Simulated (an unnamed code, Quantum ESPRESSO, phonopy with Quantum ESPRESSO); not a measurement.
## Cs3P (Pm-3m): modes at Γ in several programs

Aim: the zone-centre modes of Cs3P (Pm-3m) from the forces on displaced atoms, in more than one program.

Program: the unnamed code. Level of theory: DFT LDA, scalar-relativistic, plane waves, PAW (first level). Results are calculated unless marked as measured.

The structure was built from a prototype and need not be the compound's stable phase.

## Step 1: Starting point

The structure is cubic, space group Pm-3m (No. 221). The conventional cell has a = 6.516 Å, b = 6.516 Å, c = 6.516 Å, α = 90.00°, β = 90.00°, γ = 90.00°. P has 6 Cs at 3.26 Å nearest. Cs has 2 P at 3.26 Å nearest. Farther neighbours are not listed.

## Step 2: A first look

A cheap run with smearing and empty bands tells whether the crystal has a gap, which sets the smearing width and the k meshes later on.

The input, input.yaml:

```yaml
crystal:
  lattice:
    - [6.516, 0.0, 0.0]
    - [0.0, 6.516, 0.0]
    - [0.0, 0.0, 6.516]
  atoms:
    - { symbol: P, position: [0.0, 0.0, 0.0] }
    - { symbol: Cs, position: [0.5, 0.0, 0.0] }
    - { symbol: Cs, position: [0.0, 0.5, 0.0] }
    - { symbol: Cs, position: [0.0, 0.0, 0.5] }
kpoints:
  mp_grid: { grid: [4, 4, 4] }
hamiltonian:
  xc: lda
scf:
  occupations: { method: gaussian, width: 0.1 }
output:
  forces: true
  stress: true
  eigenvalues: true
```

The run is started by

```console
$ dft run input.yaml --threads 2 --pin off --max-ram 5120MiB --backend cpu --events-out ev --progress --plain --runs-dir out
```

Numbers of over 12 decimals in the logs are rounded to 6 here.

Log:

```text
Engine: dft, aarch64-unknown-linux-gnu
Pseudopotentials: kind: paw
Pseudopotential: P, paw, valence charge 5, recommended cutoff 420 eV (normal), P.paw
Pseudopotential: Cs, paw, valence charge 9, recommended cutoff 420 eV (normal), Cs.paw
Functional definition: SPW92
  exchange = slater_x
  correlation = pw_c
Crystal: 4 atoms, lattice volume = 276.658 Å³
Basis set: ecut = 420 eV, 5449 PW (Γ)
Bands: 20, of which v1, the nominal top of the filled ones, is band 16 counted from 1 (15 counted from 0)
Symmetry: 48 space group operations
Space group: Pm-3m (ITA 221), of the structure as read, at distance tolerance 6.5e-5 Å
k-points: 10 of 64
Non-local potential: P, projectors of the file, l = 0: 2, l = 1: 2, l = 2: 2
Non-local potential: Cs, projectors of the file, l = 0: 3, l = 1: 2, l = 2: 2, l = 3: 2
PAW form: soft (Blöchl's): semilocal exchange-correlation on the pseudo side does not see the compensation charge
[...]
E_smearing   = -0.027905  (= −TS)
  E_closure    = 0.000000  (closes the sum)
  Σ components = -17240.631852   (vs F -17240.631852, Δ=0.00e0)
--- Forces (eV/Å), atoms counted from 1 ---
  atom   1  P     -0.00000000     0.00000000     0.00000000
  atom   2  Cs     0.00000000    -0.00000000     0.00000000
  atom   3  Cs     0.00000000    -0.00000000     0.00000000
  atom   4  Cs     0.00000000     0.00000000    -0.00000000
  max |Σ_I F_I| component: 8.92e-30 eV/Å
--- Stress (GPa, compression-positive) ---
        1.055627       0.000000       0.000000
        0.000000       1.055627       0.000000
        0.000000       0.000000       1.055627
  P = ⅓ Tr σ = 1.0556 GPa (10.556 kbar)
--- Band table (eV; the first three rows and the last of 10) ---
  k-point 0: bands = [... 12 lower, -5.2599, 2.2600, 3.4049, 3.4049, 3.4049, 4.3286, 4.3286, 4.8654]
  k-point 1: bands = [... 12 lower, -4.8126, 2.3979, 2.8426, 3.2933, 3.2933, 4.1543, 4.6823, 4.9796]
  k-point 2: bands = [... 12 lower, -4.4490, 1.9958, 3.2060, 3.2060, 3.3797, 3.4201, 5.1306, 5.1698]
  k-point 9: bands = [... 12 lower, -3.5864, 1.6713, 1.6713, 1.6713, 3.5979, 5.3116, 5.3116, 5.3116]
[key lines of the parts left out:]
SCF converged after 7 iterations
Free energy (F): -17240.631852 eV
Fermi energy:    3.223533 eV
```

The job ended after 2.6 s (2 threads of Arm Neoverse V1, shared host; peak memory 0.43 GiB).

Numbers from this step:

| Quantity | Value |
| --- | --- |
| pressure | 1.056 GPa |
| volume per atom | 69.16 Å³ |
| gap on the k-mesh | 0 eV |

No gap opens on this mesh, so smearing is kept; the start stands at 1.1 GPa.

## Step 3: Relaxation

Harmonic phonons need atoms free of forces, and the cell at zero pressure is wanted, so the reference level first brings cell and atoms to rest.

input.yaml, the sections that differ from step 2:

```yaml
kpoints:
  mp_grid: { grid: [6, 6, 6] }
output:
  forces: true
  stress: true
  eigenvalues: true
  write_density: true
  write_potential: true
  elf: true
  volumetric_format: npy
relax:
  adjacent_minimum: "off"
  f_tol: 0.005
  max_steps: 80
  cell: { stress_tol: 0.05 }
# crystal, hamiltonian, scf: as in step 2
```

Log:

```text
[...]
Crystal: 4 atoms, lattice volume = 276.658 Å³
Basis set: ecut = 420 eV, 5449 PW (Γ)
Bands: 20, of which v1, the nominal top of the filled ones, is band 16 counted from 1 (15 counted from 0)
Symmetry: 48 space group operations
[...]
k-points: 20 of 216
[...]
SCF iter   1: F=—  HF=-17240.713623 eV  |F-HF|=—  |Δ(HF+E_count)|=         —  Δρ=7.38e-3  dr2=7.34e-1  ethr=1.77e-3  ⟨swp⟩=8.6  Hψ=2331  notcnv=0
[...]
SCF iter   8: F=-17240.616246 eV  HF=-17240.616246 eV  |F-HF|=7.46e-10  |Δ(HF+E_count)|=   1.38e-8  Δρ=4.21e-7  dr2=5.38e-10  ethr=3.13e-10  ⟨swp⟩=12.9  Hψ=3137  notcnv=0
SCF 1 converged in 8 iterations: F = -17240.616246 eV  dr2 = 5.38e-10
[...]
relax step   1: F+E_penalty+E_count = -17240.61624630 eV  Δ(F+E_penalty+E_count) = +0.000e0 eV  max|allowed force component| = 3.888e-30 eV/Å  Δτ_max = 0.0000 Å  P = +1.123 GPa  Ω = 276.658 Å³  (8 SCF iters, dr2 threshold 1.00e-7 eV, accepted)
[...]
relax step   2: F+E_penalty+E_count = -17240.69201979 eV  Δ(F+E_penalty+E_count) = -7.577e-2 eV  max|allowed force component| = 1.760e-29 eV/Å  Δτ_max = 0.0000 Å  P = +0.657 GPa  Ω = 290.484 Å³  energy of the carried Pulay correction = -2.690e-4 eV  (6 SCF iters, dr2 threshold 4.00e-7 eV, accepted)
[...]
relax step   4: F+E_penalty+E_count = -17240.74171327 eV  Δ(F+E_penalty+E_count) = -1.057e-3 eV  max|allowed force component| = 1.952e-30 eV/Å  Δτ_max = 0.0000 Å  P = +0.009 GPa  Ω = 316.192 Å³  energy of the carried Pulay correction = -7.361e-4 eV  (6 SCF iters, dr2 threshold 1.96e-8 eV, accepted)
[...]
relax step   5: F+E_penalty+E_count = -17240.74365373 eV  Δ(F+E_penalty+E_count) = -1.940e-3 eV  max|allowed force component| = 3.607e-30 eV/Å  Δτ_max = 0.0000 Å  P = +0.021 GPa  Ω = 316.192 Å³  stress off target by 2.08e-2 GPa  SCF on the basis re-selected at this cell (its energy is not comparable with the rows above)  (4 SCF iters)
basis re-selected at this cell: Δ(F+E_penalty+E_count) = -1.940e-3 eV, ΔP = +0.012 GPa vs the last step (what re-selecting the basis moved, of the pressure what is left beyond the Pulay correction that the steps carried, after the strain that the cell walked since its last selection, with what the two solves' SCF thresholds leave and, on support functions, any second-order correction that the steps lacked; it is no measure of the basis error at this ecutwfc). The dense FFT grid was sized anew with the basis: this SCF ran on 48×48×48 points, the steps before it on 45×45×45, so part of this shift can come from that change (see relax.cell in the input reference). [rest of the remark cut]
SCF converged after 4 iterations
Free energy (F): -17240.743654 eV
[...]
Internal energy: -17240.714251 eV  (E = F + TS)
E sigma→0 (E₀):  -17240.728953 eV
Entropy (-TS):   -0.029402 eV (-7.351 meV/atom)
Fermi energy:    2.508280 eV
[...]
--- Stress (GPa, compression-positive) ---
        0.020841       0.000000       0.000000
        0.000000       0.020841       0.000000
       -0.000000       0.000000       0.020841
  P = ⅓ Tr σ = 0.0208 GPa (0.208 kbar)
--- Band table (eV; the first three rows and the last of 20) ---
  k-point 0: bands = [... 12 lower, -5.6788, 1.6959, 2.6266, 2.6266, 2.6266, 3.6844, 3.6844, 4.3155]
  k-point 1: bands = [... 12 lower, -5.5421, 1.7653, 2.3780, 2.5838, 2.5838, 3.6233, 3.8264, 4.3667]
  k-point 2: bands = [... 12 lower, -5.2962, 1.6569, 2.3209, 2.5087, 2.5087, 3.2883, 4.2080, 4.4530]
  k-point 19: bands = [... 12 lower, -4.5559, 1.2650, 1.2650, 1.2650, 3.0873, 4.4050, 4.4050, 4.4050]
--- Relaxed structure (4 steps of the walk, 4 accepted, 1 SCFs on fresh bases) ---
  F+E_penalty+E_count = -17240.74365373 eV   max|allowed force component| = 3.607e-30 eV/Å   (the final SCF, on the basis selected at the relaxed cell)
  cell:  # Å, volume = 316.1919 Å³
    - [6.812663, 0, 0]
    - [0, 6.812663, 0.0]
    - [0, 0.0, 6.812663]
  atoms:
    - { symbol: P, position: [0, 0, 0] }
    - { symbol: Cs, position: [0.5, 0, 0] }
    - { symbol: Cs, position: [0, 0.5, 0] }
    - { symbol: Cs, position: [0, 0, 0.5] }
```

Wall time 24 s (2 threads); peak memory 0.52 GiB; 46 s of CPU time.

The steps of the relaxation:

| step | energy less that of the first step (eV) | largest force component (eV/Å) | pressure (GPa) | volume (Å³) |
| --- | --- | --- | --- | --- |
| 1 | 0.0000 | 0.0000 | 1.12 | 276.66 |
| 2 | -0.0758 | 0.0000 | 0.66 | 290.48 |
| 3 | -0.1244 | 0.0000 | 0.09 | 312.47 |
| 4 | -0.1255 | 0.0000 | 0.01 | 316.19 |
| 5* | -0.1274 | 0.0000 | 0.02 | 316.19 |

Relaxation steps marked * repeat the geometry before them on a plane-wave basis chosen anew for their cell, so energy and pressure can jump there.

The run keeps the 48 symmetry operations that it works with, so distortions that break them were not tested.

| conventional cell, symmetrised | before | after | change |
| --- | --- | --- | --- |
| a (Å) | 6.516 | 6.813 | +4.6 % |
| b (Å) | 6.516 | 6.813 | +4.6 % |
| c (Å) | 6.516 | 6.813 | +4.6 % |
| volume (Å³/atom) | 69.16 | 79.05 | +14.3 % |

The relaxed structure:

```xyz
4
Lattice="6.8127 0.0000 0.0000 0.0000 6.8127 0.0000 0.0000 0.0000 6.8127" Properties=species:S:1:pos:R:3 pbc="T T T"
P     0.0000    0.0000    0.0000
Cs    3.4063    0.0000    0.0000
Cs    0.0000    3.4063    0.0000
Cs    0.0000    0.0000    3.4063
```

Numbers from this step:

```yaml
pressure: 0.02084 GPa
volume_per_atom: 79.05 Å³
```

## Step 4: Relaxing the cell and atoms

The search is taken up again from its last cell.

input.yaml: that of step 3 with these lines changed.

```diff
@@ -2,5 +2,5 @@
   lattice:
-    - [6.516, 0.0, 0.0]
-    - [0.0, 6.516, 0.0]
-    - [0.0, 0.0, 6.516]
+    - [6.8126629374, 0.0, 0.0]
+    - [0.0, 6.8126629374, 0.0]
+    - [0.0, 0.0, 6.8126629374]
   atoms:
```

Log:

```text
[...]
Crystal: 4 atoms, lattice volume = 316.192 Å³
Basis set: ecut = 420 eV, 6187 PW (Γ)
Bands: 20, of which v1, the nominal top of the filled ones, is band 16 counted from 1 (15 counted from 0)
Symmetry: 48 space group operations
[...]
k-points: 20 of 216
[...]
SCF iter   1: F=—  HF=-17240.807560 eV  |F-HF|=—  |Δ(HF+E_count)|=         —  Δρ=5.76e-3  dr2=4.80e-1  ethr=1.77e-3  ⟨swp⟩=8.6  Hψ=2321  notcnv=0
[...]
SCF iter   7: F=-17240.743654 eV  HF=-17240.743654 eV  |F-HF|=3.23e-8  |Δ(HF+E_count)|=   4.32e-8  Δρ=1.92e-6  dr2=4.45e-8  ethr=3.13e-10  ⟨swp⟩=13.2  Hψ=3395  notcnv=0
SCF 1 converged in 7 iterations: F = -17240.743654 eV  dr2 = 4.45e-8
[...]
relax step   1: F+E_penalty+E_count = -17240.74365372 eV  Δ(F+E_penalty+E_count) = +0.000e0 eV  max|allowed force component| = 4.263e-30 eV/Å  Δτ_max = 0.0000 Å  P = +0.021 GPa  Ω = 316.192 Å³  (7 SCF iters, dr2 threshold 1.00e-7 eV, accepted)
[...]
eigensolver tolerance schedule: the retry pair's looser diagonalisation over-reported the residual by 2427.75 of it (diagonalisation noise at 0.31 of the residual, at the tolerance the schedule requests for it); recorded, not acted on — ethr = c·dr2/N_el stays at c = 1.0e-1
[...]
SCF 2 converged in 5 iterations: F = -17240.743654 eV  dr2 = 1.23e-11
[...]
relax step   2: F+E_penalty+E_count = -17240.74365373 eV  Δ(F+E_penalty+E_count) = -6.341e-9 eV  max|allowed force component| = 5.009e-30 eV/Å  Δτ_max = 0.0000 Å  P = +0.021 GPa  Ω = 316.192 Å³  stress off target by 2.08e-2 GPa  SCF on the basis re-selected at this cell (its energy is not comparable with the rows above)  (5 SCF iters)
[...]
SCF converged after 5 iterations
Free energy (F): -17240.743654 eV
[...]
Internal energy: -17240.714251 eV  (E = F + TS)
E sigma→0 (E₀):  -17240.728953 eV
Entropy (-TS):   -0.029402 eV (-7.351 meV/atom)
Fermi energy:    2.508278 eV
[...]
--- Stress (GPa, compression-positive) ---
        0.020840      -0.000000      -0.000000
        0.000000       0.020840       0.000000
        0.000000       0.000000       0.020840
  P = ⅓ Tr σ = 0.0208 GPa (0.208 kbar)
--- Band table (eV; the first three rows and the last of 20) ---
  k-point 0: bands = [... 12 lower, -5.6788, 1.6959, 2.6266, 2.6266, 2.6266, 3.6844, 3.6844, 4.3155]
  k-point 1: bands = [... 12 lower, -5.5421, 1.7653, 2.3779, 2.5838, 2.5838, 3.6233, 3.8264, 4.3667]
  k-point 2: bands = [... 12 lower, -5.2962, 1.6569, 2.3209, 2.5087, 2.5087, 3.2883, 4.2080, 4.4530]
  k-point 19: bands = [... 12 lower, -4.5559, 1.2650, 1.2650, 1.2650, 3.0873, 4.4050, 4.4050, 4.4050]
--- Relaxed structure (1 steps of the walk, 1 accepted, 1 SCFs on fresh bases) ---
[...]
cell:  # Å, volume = 316.1919 Å³
    - [6.8126629374, 0.0, 0.0]
    - [0.0, 6.8126629374, 0.0]
    - [0.0, 0.0, 6.8126629374]
  atoms:
    - { symbol: P, position: [0.0, 0.0, 0.0] }
    - { symbol: Cs, position: [0.5, 0.0, 0.0] }
    - { symbol: Cs, position: [0.0, 0.5, 0.0] }
    - { symbol: Cs, position: [0.0, 0.0, 0.5] }
```

It took 9.6 s on 2 threads; peak memory 0.52 GiB; 19 s of CPU time.

Little changed from the start: no atom moved by 0.005 Å and no cell edge by 0.1 %.

## Step 5: Tight relaxation

Linear response wants forces and stress near zero, so the relaxation is tightened. Mesh or smearing change with it, which can move the cell a little.

input.yaml, the sections that differ from step 4:

```yaml
scf:
  occupations: { method: methfessel_paxton, width: 0.15 }
output:
  forces: true
  stress: true
  eigenvalues: true
relax:
  adjacent_minimum: "off"
  f_tol: 0.001
  max_steps: 60
  cell: { stress_tol: 0.01 }
# crystal, kpoints, hamiltonian: as in step 4
```

Log:

```text
[...]
Crystal: 4 atoms, lattice volume = 316.192 Å³
Basis set: ecut = 420 eV, 6187 PW (Γ)
Bands: 20, of which v1, the nominal top of the filled ones, is band 16 counted from 1 (15 counted from 0)
Symmetry: 48 space group operations
[...]
k-points: 20 of 216
[...]
SCF iter   1: F=—  HF=-17240.792397 eV  |F-HF|=—  |Δ(HF+E_count)|=         —  Δρ=5.65e-3  dr2=4.52e-1  ethr=1.77e-3  ⟨swp⟩=8.7  Hψ=2328  notcnv=0
[...]
SCF iter   7: F=-17240.732351 eV  HF=-17240.732351 eV  |F-HF|=4.10e-8  |Δ(HF+E_count)|=   2.03e-8  S|Δr|=    0.00e0  Δρ=2.11e-6  dr2=5.44e-8  ethr=3.13e-10  ⟨swp⟩=8.6  Hψ=2299  notcnv=0
SCF 1 converged in 7 iterations: F = -17240.732351 eV  dr2 = 5.44e-8
[...]
relax step   1: F+E_penalty+E_count = -17240.73235063 eV  Δ(F+E_penalty+E_count) = +0.000e0 eV  max|allowed force component| = 4.618e-30 eV/Å  Δτ_max = 0.0000 Å  P = +0.023 GPa  Ω = 316.192 Å³  (7 SCF iters, dr2 threshold 1.00e-7 eV, accepted)
[...]
relax step   2: F+E_penalty+E_count = -17240.73238455 eV  Δ(F+E_penalty+E_count) = -3.393e-5 eV  max|allowed force component| = 8.094e-31 eV/Å  Δτ_max = 0.0000 Å  P = +0.016 GPa  Ω = 316.520 Å³  energy of the carried Pulay correction = -5.519e-6 eV  (5 SCF iters, dr2 threshold 1.28e-9 eV, accepted)
[...]
relax step   4: F+E_penalty+E_count = -17240.73243008 eV  Δ(F+E_penalty+E_count) = -1.965e-5 eV  max|allowed force component| = 8.505e-31 eV/Å  Δτ_max = 0.0000 Å  P = +0.000 GPa  Ω = 317.300 Å³  stress off target by 2.30e-4 GPa  SCF on the basis re-selected at this cell (its energy is not comparable with the rows above)  (6 SCF iters)
[...]
SCF converged after 6 iterations
Stability not checked: this state was not tested for a lower state beside it, because cold or Methfessel-Paxton smearing, or corrected tetrahedra, fill the levels in a way that the test cannot read (fill_not_monotonic; see scf.lower_state_search)
Free energy (F): -17240.732430 eV
[...]
Internal energy: -17240.720150 eV  (E = F + TS)
E sigma→0 (E₀):  -17240.729360 eV
Entropy (-TS):   -0.012280 eV (-3.070 meV/atom)
Fermi energy:    2.494524 eV
Step filling:    the computed levels leave a gap of 0.0000 eV = 0.0 smearing widths at the electron count; against every level under it full and every level over it empty, smearing changes F+E_penalty+E_count by -6.751 meV and its σ→0 estimate by -3.681 meV
[...]
--- Stress (GPa, compression-positive) ---
        0.000230       0.000000       0.000000
        0.000000       0.000230      -0.000000
        0.000000      -0.000000       0.000230
  P = ⅓ Tr σ = 0.0002 GPa (0.002 kbar)
--- Band table (eV; the first three rows and the last of 20) ---
  k-point 0: bands = [... 12 lower, -5.6838, 1.6831, 2.6128, 2.6128, 2.6128, 3.6693, 3.6693, 4.3033]
  k-point 1: bands = [... 12 lower, -5.5495, 1.7520, 2.3661, 2.5704, 2.5704, 3.6081, 3.8108, 4.3545]
  k-point 2: bands = [... 12 lower, -5.3071, 1.6464, 2.3084, 2.4957, 2.4957, 3.2732, 4.1912, 4.4376]
  k-point 19: bands = [... 12 lower, -4.5743, 1.2593, 1.2593, 1.2593, 3.0757, 4.3840, 4.3840, 4.3840]
--- Relaxed structure (3 steps of the walk, 3 accepted, 1 SCFs on fresh bases) ---
[...]
cell:  # Å, volume = 317.3004 Å³
    - [6.820615, 0, 0]
    - [0, 6.820615, 0]
    - [0, 0, 6.820615]
  atoms:
    - { symbol: P, position: [0, 0, 0] }
    - { symbol: Cs, position: [0.5, 0, 0] }
    - { symbol: Cs, position: [0, 0.5, 0] }
    - { symbol: Cs, position: [0, 0, 0.5] }
```

Elapsed: 18 s, on 2 threads; peak memory 0.52 GiB.

Step by step:

| step | energy less that of the first step (eV) | largest force component (eV/Å) | pressure (GPa) | volume (Å³) |
| --- | --- | --- | --- | --- |
| 1 | 0.0000 | 0.0000 | 0.02 | 316.19 |
| 2 | 0.0000 | 0.0000 | 0.02 | 316.52 |
| 3 | -0.0001 | 0.0000 | 0.00 | 317.30 |
| 4* | -0.0001 | 0.0000 | 0.00 | 317.30 |

Relaxation steps marked * repeat the geometry before them on a plane-wave basis chosen anew for their cell, so energy and pressure can jump there.

The run keeps the 48 symmetry operations that it works with, so distortions that break them were not tested.

| conventional cell, symmetrised | before | after | change |
| --- | --- | --- | --- |
| a (Å) | 6.813 | 6.821 | +0.1 % |
| b (Å) | 6.813 | 6.821 | +0.1 % |
| c (Å) | 6.813 | 6.821 | +0.1 % |
| volume (Å³/atom) | 79.05 | 79.33 | +0.4 % |

The relaxed structure:

```xyz
4
Lattice="6.8206 0.0000 0.0000 0.0000 6.8206 0.0000 0.0000 0.0000 6.8206" Properties=species:S:1:pos:R:3 pbc="T T T"
P     0.0000    0.0000    0.0000
Cs    3.4103    0.0000    0.0000
Cs    0.0000    3.4103    0.0000
Cs    0.0000    0.0000    3.4103
```

Worked out from the results:

```yaml
pressure: 2.30e-4 GPa
volume_per_atom: 79.33 Å³
```

The pressure is down to 2.3e-4 GPa, small enough for phonons.

(Continued in part 2 of 2.)

[Host names and launcher messages were left out of these logs when they were recorded.]

[Logs are printed without paths, hosts, clocks, repeated set-up lines and the standing remarks that a program may print on its own settings, such as how far it seeks lower states.]

[Hosts, paths, dates, database ids (printed as entryN), source tags and the programs' standing remarks are cut or masked in the printed files.]

[This study's Quantum ESPRESSO runs used version 7.5.]
